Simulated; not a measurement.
# The 1T-ZrSSe bilayer (AA) between two gates, part 3 of 3

How do the bands of the 1T-ZrSSe bilayer (AA) follow a displacement field between two gates?

Plane-wave DFT, PBE-D3(BJ), built-in PAW.

So far, gap along the path (eV): step 3 (gated layer, displacement field 0, start network) 0.529; step 4 (displacement field 0.905 V/nm) 0.526; step 5 (displacement field 1.81 V/nm) 0.484; step 6 (displacement field 2.71 V/nm) 0.426; step 7 (displacement field 3.62 V/nm) 0.363.

### Step 8. Gated layer, displacement field -1.81 V/nm

The input, input.yaml:

```yaml
crystal:
  lattice:
    - [3.6937320077, 0.0, 0.0]
    - [-1.8468660039, 3.1988657535, 0.0]
    - [0.0, 0.0, 48.6603049879]
  atoms:
    - { symbol: Se, position: [0.6666666667, 0.3333333333, 0.4079300367] }
    - { symbol: Zr, position: [0.0, 0.0, 0.4418303312] }
    - { symbol: S, position: [0.3333333333, 0.6666666667, 0.4706602353] }
    - { symbol: Se, position: [0.6666666667, 0.3333333333, 0.5293697804] }
    - { symbol: Zr, position: [0.0, 0.0, 0.5631873919] }
    - { symbol: S, position: [0.3333333333, 0.6666666667, 0.5920699633] }
  periodic: [true, true, false]
  symmetry: { detect: true }
kpoints:
  mp_grid: { grid: [24, 24, 1] }
  band_path:
    path: [[0, 0, 0], [0.5, 0, 0], [0.33333333, 0.33333333, 0], [0, 0, 0]]
    npoints: 16
hamiltonian:
  xc: pbe
  dispersion: d3bj
scf:
  occupations: { method: fermi_dirac, width: 0.02585 }
  convergence: { dr2_threshold: 1.0e-10 }
output:
  forces: true
  eigenvalues: true
  dos: { projected: true, e_range: [-3, 3], de: 0.01 }
  write_potential: true
  write_density: true
  volumetric_format: npy
  elf: true
external_charges:
  - { charge: 0, barrier: 10, axis: 3, height: 32.31, sigma: 0.25 }
  - { charge: 0.011816, axis: 3, height: 33.81, sigma: 0.5 }
  - { charge: 0, barrier: 10, axis: 3, height: 16.35, sigma: 0.25 }
  - { charge: -0.011816, axis: 3, height: 14.85, sigma: 0.5 }
```

Started as:

```sh
dft run input.yaml --threads 4 --pin off --max-ram 8192MiB --backend cpu --events-out ev --progress --plain --runs-dir out
```

Numbers of over 12 decimals in the logs are rounded to 6 here.

The program printed:

```text
[...]
Crystal: 6 atoms, lattice volume = 574.958 Å³
Basis set: ecut = 420 eV, 11263 PW (Γ), exchange–correlation on 50×50×720 points (8 copies of the dense FFT grid, shifted against one another)
Bands: 41, of which v1, the nominal top of the filled ones, is band 34 counted from 1 (33 counted from 0)
Symmetry: 6 space group operations
[...]
k-points: 61 of 576 (time reversal used)
[...]
--- Band table (eV; the first three rows and the last of 61) ---
  k-point 0: bands = [... 30 lower, -5.8915, -5.8915, -5.6726, -5.6726, -4.5998, -4.5998, -4.4348, -4.4348, ... 3 higher]
  k-point 1: bands = [... 30 lower, -6.0487, -5.9630, -5.8267, -5.7424, -4.5629, -4.5202, -4.3966, -4.3537, ... 3 higher]
  k-point 2: bands = [... 30 lower, -6.3619, -6.1325, -6.1288, -5.9084, -4.5279, -4.3616, -4.3252, -4.1578, ... 3 higher]
  k-point 60: bands = [... 30 lower, -7.8933, -7.8886, -7.7128, -7.5744, -3.8139, -3.6510, -3.4085, -3.1822, ... 3 higher]
[key lines of the parts left out:]
SCF converged after 15 iterations
Free energy (F): -21120.549287 eV
Fermi energy:    -5.478171 eV
```

The job ended after 38 s (4 threads of Intel Xeon 6975P-C (Granite Rapids), shared host; peak memory 1.8 GiB; 2.5 min of CPU time).

The gap, the smaller of path and mesh, is 0.421 eV.

### Step 9. The series together

This step: plane-wave DFT, PBE-D3(BJ), built-in PAW; response to a displacement field between two gates.

The potential behind each gate is read from every run and counted from the uncharged case.

Numbers from this step:

* electrostatic distance between the gates: 8.904 Å
* geometric distance between the gates: 18.96 Å

Electron's potential behind the upper gate less behind the lower, less the value without field. The step of the electron's potential energy between the gates by displacement field D/eps0:

```csv
displacement field D/eps0 (V/nm),step of the electron's potential energy between the gates (eV)
-1.81,-1.61
0.00,0
0.90,0.806
1.81,1.61
2.71,2.42
3.62,3.22
```

The smaller of the gaps on the path and on the k-mesh, counted as 0 under 0.03 eV. Gap against displacement field D/eps0:

```csv
displacement field D/eps0 (V/nm),gap (eV)
-1.81,0.421
0.00,0.529
0.90,0.526
1.81,0.484
2.71,0.426
3.62,0.363
```

By hand: 3.62 V/nm over the 18.96 Å between the sheets would give 6.86 V in vacuum; the run has 3.22 V, as over 8.90 Å.

### Step 10. The same run with other settings: scf.lower_state_search = "standard" and basis.xc_grid = 3

This step: plane-wave DFT, PBE-D3(BJ), built-in PAW.

A run with a changed input: it repeats the earlier run at 0.905 V/nm with scf.lower_state_search to standard and basis.xc_grid to 3.

input.yaml, the sections that differ from step 8:

```yaml
scf:
  occupations: { method: fermi_dirac, width: 0.02585 }
  convergence: { dr2_threshold: 1.0e-10 }
  lower_state_search: standard
output:
  forces: true
  eigenvalues: true
  write_potential: true
  write_density: true
  volumetric_format: npy
external_charges:
  - { charge: 0, barrier: 10, axis: 3, height: 32.31, sigma: 0.25 }
  - { charge: -0.005908, axis: 3, height: 33.81, sigma: 0.5 }
  - { charge: 0, barrier: 10, axis: 3, height: 16.35, sigma: 0.25 }
  - { charge: 0.005908, axis: 3, height: 14.85, sigma: 0.5 }
basis:
  xc_grid: 3
# crystal, kpoints, hamiltonian: as in step 8
```

The program printed:

```text
[...]
Crystal: 6 atoms, lattice volume = 574.958 Å³
Basis set: ecut = 420 eV, 11263 PW (Γ), exchange–correlation on 75×75×1080 points (27 copies of the dense FFT grid, shifted against one another)
Bands: 41, of which v1, the nominal top of the filled ones, is band 34 counted from 1 (33 counted from 0)
Symmetry: 6 space group operations
[...]
k-points: 61 of 576 (time reversal used)
[...]
SCF iter   1: F=—  HF=-21121.803233 eV  |F-HF|=—  |Δ(HF+E_count)|=         —  Δρ=2.21e-2  dr2=4.39e0  ethr=3.10e-3  ⟨swp⟩=15.4  Hψ=16926  notcnv=0
[...]
SCF iter  15: F=-21120.556301 eV  HF=-21120.556301 eV  |F-HF|=1.16e-10  |Δ(HF+E_count)|=  1.24e-10  Δρ=5.34e-8  dr2=5.52e-11  ethr=1.00e-12  ⟨swp⟩=24.1  Hψ=19628  notcnv=0
SCF 1 converged in 15 iterations: F = -21120.556301 eV  dr2 = 5.52e-11
[...]
SCF converged after 15 iterations
Free energy (F): -21120.556301 eV
[...]
Internal energy: -21120.556301 eV  (E = F + TS)
E sigma→0 (E₀):  -21120.556301 eV
Entropy (-TS):   -0.000000 eV (-0.000 meV/atom)
Fermi energy:    -5.500152 eV
[...]
--- Forces (eV/Å), atoms and charges each counted from 1 ---
  atom   1  Se    -0.00000000    -0.00000000    -0.00853115
  atom   2  Zr    -0.00000000     0.00000000     0.02889493
  atom   3  S     -0.00000000     0.00000000    -0.01389758
  atom   4  Se     0.00000000    -0.00000000    -0.01317056
  atom   5  Zr     0.00000000     0.00000000     0.03100790
  atom   6  S      0.00000000     0.00000000    -0.02152621
  external charge   1     0.00000000     0.00000000     0.00372134
  external charge   2     0.00000000     0.00000000    -0.00026735
  external charge   3     0.00000000     0.00000000    -0.00649823
  external charge   4     0.00000000     0.00000000     0.00026713
  max |Σ_I F_I| component, the external charges' with the atoms': 2.13e-7 eV/Å
--- Band table (eV; the first three rows and the last of 61) ---
  k-point 0: bands = [... 30 lower, -5.8597, -5.8597, -5.7470, -5.7470, -4.5644, -4.5644, -4.4992, -4.4992, ... 3 higher]
  k-point 1: bands = [... 30 lower, -6.0129, -5.9325, -5.9041, -5.8153, -4.5280, -4.4850, -4.4609, -4.4185, ... 3 higher]
  k-point 2: bands = [... 30 lower, -6.3145, -6.2122, -6.1038, -5.9795, -4.4933, -4.4257, -4.2891, -4.2243, ... 3 higher]
  k-point 60: bands = [... 30 lower, -7.8966, -7.8960, -7.8039, -7.6099, -3.7794, -3.7100, -3.3826, -3.2235, ... 3 higher]
```

Elapsed: 36 s, on 4 threads; peak memory 1.7 GiB; 2.3 min of CPU time.

Numbers from this step:

```yaml
gap_along_the_path: 0.5262 eV
smallest_direct_gap_along_the_path: 1.183 eV
gap_the_smaller_of_path_and_mesh: 0.5262 eV
potential_beyond_the_upper_barrier_and_gate_less_the_barrier_from_the_fermi_level: 5.895 eV
```

Electronic bands along the path, in eV, zero at the Fermi level of the run, which the smearing sets inside the gap:

```csv
point,band 31,band 32,band 33,band 34,band 35,band 36,band 37,band 38
Γ,-0.36,-0.36,-0.25,-0.25,0.94,0.94,1.00,1.00
halfway,-1.32,-1.28,-1.14,-0.93,0.68,0.76,2.09,2.17
M,-2.12,-1.51,-1.41,-1.23,0.28,0.39,2.61,2.67
halfway,-2.43,-2.17,-1.95,-1.73,0.99,1.18,2.49,2.56
K,-2.40,-2.40,-2.30,-2.11,1.72,1.79,2.12,2.28
halfway,-1.89,-1.87,-1.23,-1.08,1.19,1.31,1.63,1.79
Γ,-0.36,-0.36,-0.25,-0.25,0.94,0.94,1.00,1.00
```

```csv
quantity,this run,earlier run,difference
gap along the path (eV),0.5262,0.5262,0
smallest direct gap along the path (eV),1.183,1.183,0
"potential beyond the upper barrier and gate, less the barrier, from the Fermi level (eV)",5.895,5.895,0
```

Nothing in the table moves by 0.01 in its unit.

### Step 11. Results

- gap with uncharged gates: 0.529 eV
- electrostatic distance between the gates: 8.90 Å
- geometric distance between the gates: 19.0 Å
- gap at 3.62 V/nm: 0.363 eV

What this shows: The gap goes from 0.53 to 0.36 eV at 3.6 V/nm. The layers screen the field: the voltage is that of a vacuum gap 10.1 Å narrower than the real distance. The gates are charged sheets behind model barriers, not atoms. Gaps are the smaller of those on the path and on the mesh; band edges between these points would make them smaller still. Spin-orbit coupling is left out.

[Logs are printed without paths, hosts, clocks, repeated set-up lines and the standing remarks that a program may print on its own settings, such as how far it seeks lower states.]

[Hosts, paths, dates, database ids (printed as entryN), source tags and the programs' standing remarks are cut or masked in the printed files.]

[Maps of the electrostatic potential energy from the program leave out the sawtooth potential of an applied field or a dipole correction, so their vacuum need not be flat; planar profiles and work functions include it.]
